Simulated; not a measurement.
# Calculated records

```xyz
17
Lattice="5.544 0.000 0.000 2.772 4.801 0.000 0.000 0.000 25.655" Properties=species:S:1:pos:R:3 subject="Simulated STM of Pt(111)-(2x2)-S, hcp site" method="plane-wave DFT, PBE, built-in PAW; Tersoff-Hamann images (and 3 further levels or steps)" program="unnamed code" settings_of_one_run="cutoff 420 eV, 12×12×1 k-mesh, Fermi-Dirac occupations, smearing width 0.05 eV, surface Pt(111)-(2x2)-S, hcp site, biases (-0.2, -0.7, -1.5, 0.2, 0.7, 1.5) V, heights (2.5, 4) Å, PAW set soft 2" cost="6 runs, 7.9 min in all on 4 threads of Arm Neoverse V2, shared host (the runs of this entry)" notes="The program’s warnings: xc potential rough in thin density. The in-plane cell was held at the value typed in, not relaxed. Spin-orbit coupling is left out, which matters for the bands of elements this heavy." work_function="4.97 eV" filled_states_sample_bias_minus_0p2_v_setpoint_the_mean_density_at_2p5_a="corrugation 1.0 Å, highest over S" filled_states_sample_bias_minus_0p2_v_setpoint_the_mean_density_at_4_a="corrugation 0.61 Å, highest over S" filled_states_sample_bias_minus_0p7_v_setpoint_the_mean_density_at_2p5_a="corrugation 1.3 Å, highest over S" filled_states_sample_bias_minus_0p7_v_setpoint_the_mean_density_at_4_a="corrugation 0.86 Å, highest over S" filled_states_sample_bias_minus_1p5_v_setpoint_the_mean_density_at_2p5_a="corrugation 1.2 Å, highest over S" filled_states_sample_bias_minus_1p5_v_setpoint_the_mean_density_at_4_a="corrugation 0.84 Å, highest over S" empty_states_sample_bias_plus_0p2_v_setpoint_the_mean_density_at_4_a="corrugation 0.62 Å, highest over S" empty_states_sample_bias_plus_0p7_v_setpoint_the_mean_density_at_4_a="corrugation 0.68 Å, highest over S" empty_states_sample_bias_plus_1p5_v_setpoint_the_mean_density_at_2p5_a="corrugation 1.4 Å, highest over S" empty_states_sample_bias_plus_1p5_v_setpoint_the_mean_density_at_4_a="corrugation 0.72 Å, highest over S"
Pt    0.000    0.000    8.500
Pt    1.386    2.400    8.500
Pt    2.772    0.000    8.500
Pt    4.158    2.400    8.500
Pt    1.386    0.800   10.763
Pt    2.772    3.201   10.763
Pt    4.158    0.800   10.763
Pt    5.544    3.201   10.763
Pt    2.772    1.600   13.057
Pt    4.170    3.994   13.095
Pt    5.544    1.615   13.095
Pt    6.917    3.994   13.095
Pt    0.000    0.000   15.363
Pt    1.357    2.417   15.490
Pt    2.772   -0.034   15.490
Pt    4.187    2.417   15.490
S     2.772    1.600   17.075
```

[Logs are printed without paths, hosts, clocks, repeated set-up lines and the standing remarks that a program may print on its own settings, such as how far it seeks lower states.]

[Hosts, paths, dates, database ids (printed as entryN), source tags and the programs' standing remarks are cut or masked in the printed files.]
